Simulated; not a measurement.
# C on Mo(110): change of the work function

How does C on the hollow site change the work function of Mo(110) as the layer fills?

Main program and level: unnamed code; plane-wave DFT, PBE, built-in PAW.

### Step 1. Set-up

The cell holds 4 atoms: 4 Mo. Cell: a = 2.728 Å, b = 2.728 Å, c = 24.682 Å, α = 90.0°, β = 90.0°, γ = 70.5°. Vacuum lies along c.

### Step 2. The clean slab

The bare slab comes first, as the zero from which every change is counted. The two lowest layers are held at bulk places and the upper ones relax. The dipole correction removes the false field that a one-sided slab makes across the periodic vacuum, so each face gets a flat vacuum level of its own.

The input, input.yaml:

```yaml
crystal:
  lattice:
    - [2.2273863607, -1.575, 0.0]
    - [2.2273863607, 1.575, 0.0]
    - [0.0, 0.0, 24.6821590822]
  atoms:
    - { symbol: Mo, position: [0.0, 0.0, 0.3646358477] }
    - { symbol: Mo, position: [0.5, 0.5, 0.4548786159] }
    - { symbol: Mo, position: [0.0, 0.0, 0.5451213841] }
    - { symbol: Mo, position: [0.5, 0.5, 0.6353641523] }
kpoints:
  mp_grid: { grid: [12, 12, 1] }
hamiltonian:
  xc: pbe
scf:
  occupations: { method: fermi_dirac, width: 0.1 }
  convergence: { dr2_threshold: 1.0e-08 }
efield:
  axis: 3
  dipole_correction: true
  ramp_position: 0.97
  ramp_width: 0.06
relax:
  f_tol: 0.02
  max_steps: 60
  constraints: [{ sites: [0, 1] }]
output:
  write_potential: true
  write_density: true
  volumetric_format: npy
```

Launch:

```bash
> dft run input.yaml --threads 4 --pin off --max-ram 16384MiB --backend cpu --events-out ev --progress --plain --runs-dir out
```

Numbers of over 12 decimals in the logs are rounded to 6 here.

Output:

```text
Engine: dft, aarch64-unknown-linux-gnu
Pseudopotentials: kind: paw
Pseudopotential: Mo, paw, valence charge 14, recommended cutoff 420 eV (normal), Mo.paw
Functional definition: PBE
  parameter kappa = 0.804
  parameter beta = 0.066725
  exchange = pbe_x(kappa = kappa, mu = beta*pi^2/3)
  correlation = pbe_c(beta = beta)
Crystal: 4 atoms, lattice volume = 173.177 Å³
Basis set: ecut = 420 eV, 3445 PW (Γ), exchange–correlation on 40×40×360 points (8 copies of the dense FFT grid, shifted against one another)
Bands: 34, of which v1, the nominal top of the filled ones, is band 28 counted from 1 (27 counted from 0)
Symmetry: 4 space group operations
k-points: 43 of 144
Non-local potential: Mo, projectors of the file, l = 0: 3, l = 1: 2, l = 2: 2, l = 3: 1
PAW form: soft (Blöchl's): semilocal exchange-correlation on the pseudo side does not see the compensation charge
PAW one-centre angular grid: Mo, 590 points (default); XC on 64 Gauss nodes
Initial density: superposition of atomic densities (neutral atoms: chi_scale 0, normalization atom), corrected by the library's trained network
Initial wavefunctions: pseudopotential atomic-orbital guess
Functional: x = pbe(κ = 0.804, μ = 0.219515), c = pbe(β = 0.066725)
SCF iter   1: F=—  HF=-19821.647128 eV  |F-HF|=—  |Δ(HF+E_count)|=         —  Δρ=3.78e-3  dr2=1.40e-1  ethr=1.77e-3  p=-0.000 e·Å  D=-4.77e-14 V/Å  ΔV_dip=0.00 eV  dr2_dipole=1.17e-6  V_vac-E_F(+/−)=4.86/4.86 eV  ⟨swp⟩=8.9  Hψ=15645  notcnv=0  defer=5
efield: sawtooth ramp at fractional position 0.9700 (set: `efield.ramp_position`, or a place that a band, a saddle search or an elastic batch's reference lends), width 0.0600; the density the first Hamiltonian is built on has a dipole p = -0.000 e·Å; the dipole correction subtracts the counter field D = -4.77e-14 V/Å, which shifts the + side's vacuum level by +0.00 eV against the − side's; the planar-averaged density in the ramp window peaks in size at 1.4e-5 e/Å³
automatic band count: the SCF goes on with 40 bands, as 34 were too few: the levels above may hold too much charge
preconditioner: auto → LDOS  [metal: Δε(μ)=0.026 eV  Ē_g=5.170 eV  σ=0.100 eV  W_gap=0.07  n_scr=16 (ndim 8)  ℏωp=13.8 eV  f_vac=0.563  D(μ)=3.57/eV (n_scr^D=14)  β→1.0]
SCF iter   2: F=—  HF=-19821.643445 eV  |F-HF|=—  |Δ(HF+E_count)|=   3.68e-3  Δρ=1.93e-3  dr2=1.96e-2  ethr=2.50e-4  p=0.000 e·Å  D=4.94e-6 V/Å  ΔV_dip=-0.00 eV  dr2_dipole=1.04e-6  V_vac-E_F(+/−)=4.70/4.70 eV  ⟨swp⟩=2.1  Hψ=2763  notcnv=0  defer=21
SCF iter   3: F=—  HF=-19821.641432 eV  |F-HF|=—  |Δ(HF+E_count)|=   2.01e-3  Δρ=5.02e-4  dr2=1.45e-3  ethr=3.50e-5  p=0.000 e·Å  D=3.71e-6 V/Å  ΔV_dip=-0.00 eV  dr2_dipole=1.26e-7  V_vac-E_F(+/−)=4.72/4.72 eV  ⟨swp⟩=2.2  Hψ=2388  notcnv=0  defer=21
SCF iter   4: F=—  HF=-19821.641192 eV  |F-HF|=—  |Δ(HF+E_count)|=   2.41e-4  Δρ=1.36e-4  dr2=7.48e-5  ethr=2.60e-6  p=0.000 e·Å  D=1.73e-6 V/Å  ΔV_dip=-0.00 eV  dr2_dipole=3.26e-8  V_vac-E_F(+/−)=4.71/4.71 eV  ⟨swp⟩=3.0  Hψ=2598  notcnv=0  defer=21
SCF iter   5: F=—  HF=-19821.641212 eV  |F-HF|=—  |Δ(HF+E_count)|=   2.06e-5  Δρ=3.96e-5  dr2=6.14e-6  ethr=1.34e-7  p=0.000 e·Å  D=1.84e-7 V/Å  ΔV_dip=-0.00 eV  dr2_dipole=7.59e-10  V_vac-E_F(+/−)=4.70/4.70 eV  ⟨swp⟩=2.6  Hψ=2473  notcnv=0  defer=21
SCF iter   6: F=—  HF=-19821.641292 eV  |F-HF|=—  |Δ(HF+E_count)|=   7.97e-5  Δρ=1.55e-5  dr2=8.69e-7  ethr=1.10e-8  p=-0.000 e·Å  D=-9.75e-8 V/Å  ΔV_dip=0.00 eV  dr2_dipole=2.59e-12  V_vac-E_F(+/−)=4.70/4.70 eV  ⟨swp⟩=2.1  Hψ=2413  notcnv=0  defer=21
SCF iter   7: F=—  HF=-19821.641293 eV  |F-HF|=—  |Δ(HF+E_count)|=   4.78e-7  Δρ=4.02e-6  dr2=7.38e-8  ethr=1.55e-9  p=-0.000 e·Å  D=-1.25e-7 V/Å  ΔV_dip=0.00 eV  dr2_dipole=3.69e-11  V_vac-E_F(+/−)=4.69/4.69 eV  ⟨swp⟩=2.1  Hψ=2303  notcnv=0  defer=21
SCF iter   8: F=-19821.641293 eV  HF=-19821.641293 eV  |F-HF|=4.27e-9  |Δ(HF+E_count)|=   8.39e-8  Δρ=1.47e-6  dr2=6.62e-9  ethr=1.79e-11  p=-0.000 e·Å  D=-2.43e-8 V/Å  ΔV_dip=0.00 eV  dr2_dipole=1.83e-12  V_vac-E_F(+/−)=4.69/4.69 eV  ⟨swp⟩=10.7  Hψ=11440  notcnv=0
SCF 1 converged in 8 iterations: F = -19821.641293 eV  dr2 = 6.62e-9
  greatest PAW one-centre occupation: 0.998 electrons in one spin orbital (limit 2), on the Mo atom at site 0 (counted from 0), in its partial waves of l = 0
relax step   1: F+E_penalty+E_count = -19821.64129266 eV  Δ(F+E_penalty+E_count) = +0.000e0 eV  max|allowed force component| = 6.071e-1 eV/Å  Δτ_max = 0.0000 Å  (8 SCF iters, accepted)
Bands: 40, of which v1, the nominal top of the filled ones, is band 28 counted from 1 (27 counted from 0)
Initial density: handed on by an earlier stage of this run
Initial wavefunctions: those handed on with the density
iter 1 solved again at ethr=6.81e-4 eV; its pass at ethr=3.10e-3 eV (dr2=3.81e-1 eV) is discarded
SCF iter   1: F=—  HF=-19821.655302 eV  |F-HF|=—  |Δ(HF+E_count)|=         —  Δρ=9.01e-3  dr2=3.79e-1  ethr=6.81e-4  p=0.000 e·Å  D=7.11e-7 V/Å  ΔV_dip=-0.00 eV  dr2_dipole=2.16e-3  V_vac-E_F(+/−)=4.71/4.71 eV  ⟨swp⟩=1.6  Hψ=6582  notcnv=0  defer=26
efield: sawtooth ramp at fractional position 0.9700 (set: `efield.ramp_position`, or a place that a band, a saddle search or an elastic batch's reference lends), width 0.0600; the density the first Hamiltonian is built on has a dipole p = 0.000 e·Å; the dipole correction subtracts the counter field D = 7.11e-7 V/Å, which shifts the + side's vacuum level by -0.00 eV against the − side's; the planar-averaged density in the ramp window peaks in size at 3.6e-6 e/Å³
preconditioner: auto → LDOS  [metal: Δε(μ)=0.032 eV  Ē_g=5.280 eV  σ=0.100 eV  W_gap=0.08  n_scr=16 (ndim 8)  ℏωp=13.8 eV  f_vac=0.569  D(μ)=3.64/eV (n_scr^D=14)  β→1.0]
SCF iter   2: F=—  HF=-19821.637650 eV  |F-HF|=—  |Δ(HF+E_count)|=   1.77e-2  Δρ=4.01e-3  dr2=1.08e-1  ethr=6.78e-4  p=0.007 e·Å  D=7.44e-3 V/Å  ΔV_dip=-0.18 eV  dr2_dipole=1.22e-3  V_vac-E_F(+/−)=4.51/4.69 eV  ⟨swp⟩=2.3  Hψ=2710  notcnv=0  defer=26
SCF iter   3: F=—  HF=-19821.629266 eV  |F-HF|=—  |Δ(HF+E_count)|=   8.38e-3  Δρ=1.79e-3  dr2=1.82e-2  ethr=1.92e-4  p=0.006 e·Å  D=6.37e-3 V/Å  ΔV_dip=-0.16 eV  dr2_dipole=2.87e-4  V_vac-E_F(+/−)=4.55/4.71 eV  ⟨swp⟩=2.4  Hψ=3010  notcnv=0  defer=26
SCF iter   4: F=—  HF=-19821.625514 eV  |F-HF|=—  |Δ(HF+E_count)|=   3.75e-3  Δρ=4.20e-4  dr2=7.00e-4  ethr=3.26e-5  p=0.007 e·Å  D=7.29e-3 V/Å  ΔV_dip=-0.18 eV  dr2_dipole=1.75e-5  V_vac-E_F(+/−)=4.52/4.70 eV  ⟨swp⟩=3.0  Hψ=2790  notcnv=0  defer=26
[...]
SCF iter   2: F=—  HF=-19821.665870 eV  |F-HF|=—  |Δ(HF+E_count)|=   3.93e-3  Δρ=2.32e-3  dr2=4.41e-2  ethr=1.98e-4  p=0.006 e·Å  D=6.20e-3 V/Å  ΔV_dip=-0.15 eV  dr2_dipole=3.08e-3  V_vac-E_F(+/−)=4.55/4.71 eV  ⟨swp⟩=2.0  Hψ=2812  notcnv=0  defer=26
SCF iter   3: F=—  HF=-19821.662933 eV  |F-HF|=—  |Δ(HF+E_count)|=   2.94e-3  Δρ=8.29e-4  dr2=4.40e-3  ethr=7.87e-5  p=0.006 e·Å  D=6.03e-3 V/Å  ΔV_dip=-0.15 eV  dr2_dipole=6.38e-4  V_vac-E_F(+/−)=4.55/4.70 eV  ⟨swp⟩=2.0  Hψ=2291  notcnv=0  defer=26
SCF iter   4: F=—  HF=-19821.662283 eV  |F-HF|=—  |Δ(HF+E_count)|=   6.51e-4  Δρ=2.74e-4  dr2=4.17e-4  ethr=7.86e-6  p=0.005 e·Å  D=5.31e-3 V/Å  ΔV_dip=-0.13 eV  dr2_dipole=6.02e-5  V_vac-E_F(+/−)=4.57/4.70 eV  ⟨swp⟩=3.5  Hψ=3106  notcnv=0  defer=26
SCF iter   5: F=—  HF=-19821.662246 eV  |F-HF|=—  |Δ(HF+E_count)|=   3.68e-5  Δρ=7.82e-5  dr2=1.95e-5  ethr=7.45e-7  p=0.005 e·Å  D=5.03e-3 V/Å  ΔV_dip=-0.12 eV  dr2_dipole=1.51e-6  V_vac-E_F(+/−)=4.57/4.70 eV  ⟨swp⟩=2.5  Hψ=2546  notcnv=0  defer=26
SCF iter   6: F=—  HF=-19821.662253 eV  |F-HF|=—  |Δ(HF+E_count)|=   7.25e-6  Δρ=2.97e-5  dr2=1.84e-6  ethr=3.47e-8  p=0.005 e·Å  D=4.92e-3 V/Å  ΔV_dip=-0.12 eV  dr2_dipole=6.05e-9  V_vac-E_F(+/−)=4.57/4.70 eV  ⟨swp⟩=2.1  Hψ=2333  notcnv=0  defer=26
SCF iter   7: F=—  HF=-19821.662328 eV  |F-HF|=—  |Δ(HF+E_count)|=   7.45e-5  Δρ=1.27e-5  dr2=5.17e-7  ethr=3.28e-9  p=0.005 e·Å  D=4.84e-3 V/Å  ΔV_dip=-0.12 eV  dr2_dipole=2.83e-8  V_vac-E_F(+/−)=4.58/4.70 eV  ⟨swp⟩=2.1  Hψ=2436  notcnv=0  defer=26
SCF iter   8: F=—  HF=-19821.662328 eV  |F-HF|=—  |Δ(HF+E_count)|=   8.29e-8  Δρ=2.78e-6  dr2=3.22e-8  ethr=9.24e-10  p=0.005 e·Å  D=4.83e-3 V/Å  ΔV_dip=-0.12 eV  dr2_dipole=1.60e-9  V_vac-E_F(+/−)=4.58/4.70 eV  ⟨swp⟩=2.8  Hψ=3061  notcnv=0  defer=26
SCF iter   9: F=-19821.662328 eV  HF=-19821.662328 eV  |F-HF|=6.62e-9  |Δ(HF+E_count)|=   1.90e-8  Δρ=8.02e-7  dr2=1.26e-9  ethr=1.79e-11  p=0.005 e·Å  D=4.82e-3 V/Å  ΔV_dip=-0.12 eV  dr2_dipole=8.06e-15  V_vac-E_F(+/−)=4.58/4.70 eV  ⟨swp⟩=10.1  Hψ=11130  notcnv=0
SCF 3 converged in 9 iterations: F = -19821.662328 eV  dr2 = 1.26e-9
relax step   3: F+E_penalty+E_count = -19821.66232783 eV  Δ(F+E_penalty+E_count) = -2.104e-2 eV  max|allowed force component| = 1.718e-1 eV/Å  Δτ_max = 0.0695 Å  (9 SCF iters, accepted)
SCF iter   1: F=—  HF=-19821.663916 eV  |F-HF|=—  |Δ(HF+E_count)|=         —  Δρ=8.39e-4  dr2=3.50e-3  ethr=6.23e-5  p=0.005 e·Å  D=4.82e-3 V/Å  ΔV_dip=-0.12 eV  dr2_dipole=1.17e-4  V_vac-E_F(+/−)=4.57/4.69 eV  ⟨swp⟩=2.4  Hψ=3395  notcnv=0  defer=26
efield: sawtooth ramp at fractional position 0.9700 (set: `efield.ramp_position`, or a place that a band, a saddle search or an elastic batch's reference lends), width 0.0600; the density the first Hamiltonian is built on has a dipole p = 0.005 e·Å; the dipole correction subtracts the counter field D = 4.82e-3 V/Å, which shifts the + side's vacuum level by -0.12 eV against the − side's; the planar-averaged density in the ramp window peaks in size at 4.2e-6 e/Å³
preconditioner: auto → LDOS  [metal: Δε(μ)=0.010 eV  Ē_g=5.198 eV  σ=0.100 eV  W_gap=0.02  n_scr=16 (ndim 8)  ℏωp=13.8 eV  f_vac=0.567  D(μ)=3.47/eV (n_scr^D=14)  β→1.0]
SCF iter   2: F=—  HF=-19821.663778 eV  |F-HF|=—  |Δ(HF+E_count)|=   1.38e-4  Δρ=4.26e-4  dr2=1.37e-3  ethr=6.24e-6  p=0.004 e·Å  D=4.06e-3 V/Å  ΔV_dip=-0.10 eV  dr2_dipole=2.10e-5  V_vac-E_F(+/−)=4.60/4.70 eV  ⟨swp⟩=2.0  Hψ=2569  notcnv=0  defer=26
SCF iter   3: F=—  HF=-19821.663680 eV  |F-HF|=—  |Δ(HF+E_count)|=   9.75e-5  Δρ=1.70e-4  dr2=1.67e-4  ethr=2.44e-6  p=0.004 e·Å  D=4.18e-3 V/Å  ΔV_dip=-0.10 eV  dr2_dipole=3.14e-6  V_vac-E_F(+/−)=4.59/4.69 eV  ⟨swp⟩=2.0  Hψ=2242  notcnv=0  defer=26
SCF iter   4: F=—  HF=-19821.663648 eV  |F-HF|=—  |Δ(HF+E_count)|=   3.23e-5  Δρ=4.02e-5  dr2=5.53e-6  ethr=2.98e-7  p=0.004 e·Å  D=4.07e-3 V/Å  ΔV_dip=-0.10 eV  dr2_dipole=5.62e-7  V_vac-E_F(+/−)=4.60/4.70 eV  ⟨swp⟩=3.4  Hψ=3040  notcnv=0  defer=26
SCF iter   5: F=—  HF=-19821.663725 eV  |F-HF|=—  |Δ(HF+E_count)|=   7.67e-5  Δρ=1.23e-5  dr2=5.71e-7  ethr=9.88e-9  p=0.004 e·Å  D=3.99e-3 V/Å  ΔV_dip=-0.10 eV  dr2_dipole=4.19e-8  V_vac-E_F(+/−)=4.60/4.70 eV  ⟨swp⟩=2.7  Hψ=2627  notcnv=0  defer=26
SCF iter   6: F=—  HF=-19821.663725 eV  |F-HF|=—  |Δ(HF+E_count)|=   2.10e-7  Δρ=3.79e-6  dr2=5.79e-8  ethr=1.02e-9  p=0.004 e·Å  D=3.95e-3 V/Å  ΔV_dip=-0.10 eV  dr2_dipole=2.24e-9  V_vac-E_F(+/−)=4.60/4.70 eV  ⟨swp⟩=2.3  Hψ=2351  notcnv=0  defer=26
SCF iter   7: F=-19821.663725 eV  HF=-19821.663725 eV  |F-HF|=3.88e-9  |Δ(HF+E_count)|=   3.93e-8  Δρ=1.56e-6  dr2=8.52e-9  ethr=1.79e-11  p=0.004 e·Å  D=3.94e-3 V/Å  ΔV_dip=-0.10 eV  dr2_dipole=2.54e-10  V_vac-E_F(+/−)=4.60/4.70 eV  ⟨swp⟩=10.8  Hψ=11535  notcnv=0
SCF 4 converged in 7 iterations: F = -19821.663725 eV  dr2 = 8.52e-9
relax step   4: F+E_penalty+E_count = -19821.66372504 eV  Δ(F+E_penalty+E_count) = -1.397e-3 eV  max|allowed force component| = 6.160e-3 eV/Å  Δτ_max = 0.0105 Å  (7 SCF iters, accepted)
NSCF: frozen V_eff on 43 k-points
the band table was solved once a step of the walk had ended and its energy, with any forces and stress, was formed, with the checks that follow a solve (8320 applications of the Hamiltonian). They found nothing against the state; the energy, forces and stress were not computed again (output.eigenvalues in the input reference)
SCF converged after 7 iterations
Free energy (F): -19821.663725 eV
Harris-Foulkes:  -19821.663725 eV  (|F-HF|=3.88e-9)
Internal energy: -19821.546906 eV  (E = F + TS)
E sigma→0 (E₀):  -19821.605316 eV
Entropy (-TS):   -0.116819 eV (-29.205 meV/atom)
Fermi energy:    4.749028 eV
Dipole field:    D = 0.003959 V/Å  (p = 0.003789 e·Å, saw-weighted, corrected)
Work function:   Φ+ = 4.5981 eV   Φ− = 4.6959 eV
Levels:          The Fermi level and band energies are counted from a zero that moves with the ramp; work functions are not
--- Per-component energies (eV) ---
  E_band       = -1128.803101
  E_kinetic    = 1758.636077
  E_local      = -73076.344926  (includes V_loc(G=0)·N_el)
  E_nonlocal   = 573.008626
  E_hartree    = 35551.714988
  E_xc         = -730.509318
  E_vxc        = -911.323818  (∫ρ·V_xc dr)
  E_paw        = -12805.328642  (= ΣΔE_a)
  E_vpaw       = -576.218629  (= ΣTr[D̂ρ^β])
  E_aug_tail   = 0.000170  (compensation charges beyond the density's cutoff)
  E_efield     = 0.000007  (sawtooth field / dipole correction)
  E_vefield    = 0.002053  (∫n·V_field dr)
  E_ewald      = 28907.276112
  E_smearing   = -0.116819  (= −TS)
  E_closure    = -0.000000  (closes the sum)
  Σ components = -19821.663725   (vs F -19821.663725, Δ=0.00e0)
--- Forces (eV/Å), atoms counted from 1 ---
  atom   1  Mo     0.00000000     0.00000000     0.48968382
  atom   2  Mo     0.00000000    -0.00000000    -0.48732685
  atom   3  Mo     0.00000000    -0.00000000    -0.00615989
  atom   4  Mo     0.00000000     0.00000000     0.00374740
  max |Σ_I F_I| component: 5.55e-5 eV/Å
--- Band table (eV; the first three rows and the last of 43) ---
  k-point 0: bands = [... 24 lower, 3.2679, 3.3587, 3.5222, 3.7666, 4.8655, 5.1015, 5.8499, 5.9160, ... 8 higher]
  k-point 1: bands = [... 24 lower, 3.1262, 3.2374, 3.5562, 3.9741, 4.5550, 5.1890, 5.4643, 5.7715, ... 8 higher]
  k-point 2: bands = [... 24 lower, 2.9540, 3.0742, 3.7021, 3.9784, 4.4501, 4.6794, 5.6510, 5.7078, ... 8 higher]
  k-point 42: bands = [... 24 lower, 3.2412, 5.2680, 5.2859, 5.5507, 5.7353, 6.1980, 7.4154, 7.7054, ... 8 higher]
--- Relaxed structure (4 steps of the walk, 3 accepted, 0 SCFs on fresh bases) ---
  F+E_penalty+E_count = -19821.66372504 eV   max|allowed force component| = 6.160e-3 eV/Å
  atoms:
    - { symbol: Mo, position: [0.0, 0.0, 0.364636] }
    - { symbol: Mo, position: [0.500000, 0.500000, 0.454879] }
    - { symbol: Mo, position: [-3.9180990042764115e-19, 3.9180990042764115e-19, 0.546022] }
    - { symbol: Mo, position: [0.500000, 0.500000, 0.632974] }
```

It took 25 s on 4 threads of Arm Neoverse V1, shared host; peak memory 0.58 GiB; 98 s of CPU time.

The steps of the relaxation:

```csv
step,energy less that of the first step (eV),largest force component (eV/Å)
1,0.0000,0.6071
2,0.0156,0.8030
3,-0.0210,0.1718
4,-0.0224,0.0062
```

Relaxation step 2 was tried and not accepted.

Forces are held to the 4 operations that the run works with; a distortion that breaks them can't arise in this run.

The atoms that moved most (Å):

```csv
atom,dx,dy,dz,length
Mo4,0.000,0.000,-0.059,0.059
Mo3,0.000,0.000,0.022,0.022
```

Numbers from this step:

```yaml
energy_at_zero_smearing: -19821.6053 eV
work_function_upper_face: 4.598 eV
work_function_lower_face: 4.696 eV
dipole_along_the_normal: 0.003789 e·Å
step_between_the_vacuum_levels: -0.09771 eV
```

Running mean over 2.227 Å of the planar mean; the ramp of the sawtooth is left out. Electron's electrostatic potential energy less the Fermi level against z:

```csv
z (Å),electron's electrostatic potential energy less the Fermi level (eV)
4,4.69
5,4.68
6,4.55
7,3.21
8,-5.98
9,-12.4
10,-12.7
11,-12.9
12,-12.7
13,-12.8
14,-13.4
15,-13.3
16,-11.5
17,-1.49
18,3.99
19,4.54
20,4.59
21,4.60
```

The relaxation took 4 steps and lowered the energy by 0.022 eV; the largest force on the free atoms ends at 0.0062 eV/Å.

The work function of the upper face is 4.60 eV.

[end of part 1 of 4]

[Logs are printed without paths, hosts, clocks, repeated set-up lines and the standing remarks that a program may print on its own settings, such as how far it seeks lower states.]

[Hosts, paths, dates, database ids (printed as entryN), source tags and the programs' standing remarks are cut or masked in the printed files.]

[Maps of the electrostatic potential energy from the program leave out the sawtooth potential of an applied field or a dipole correction, so their vacuum need not be flat; planar profiles and work functions include it.]
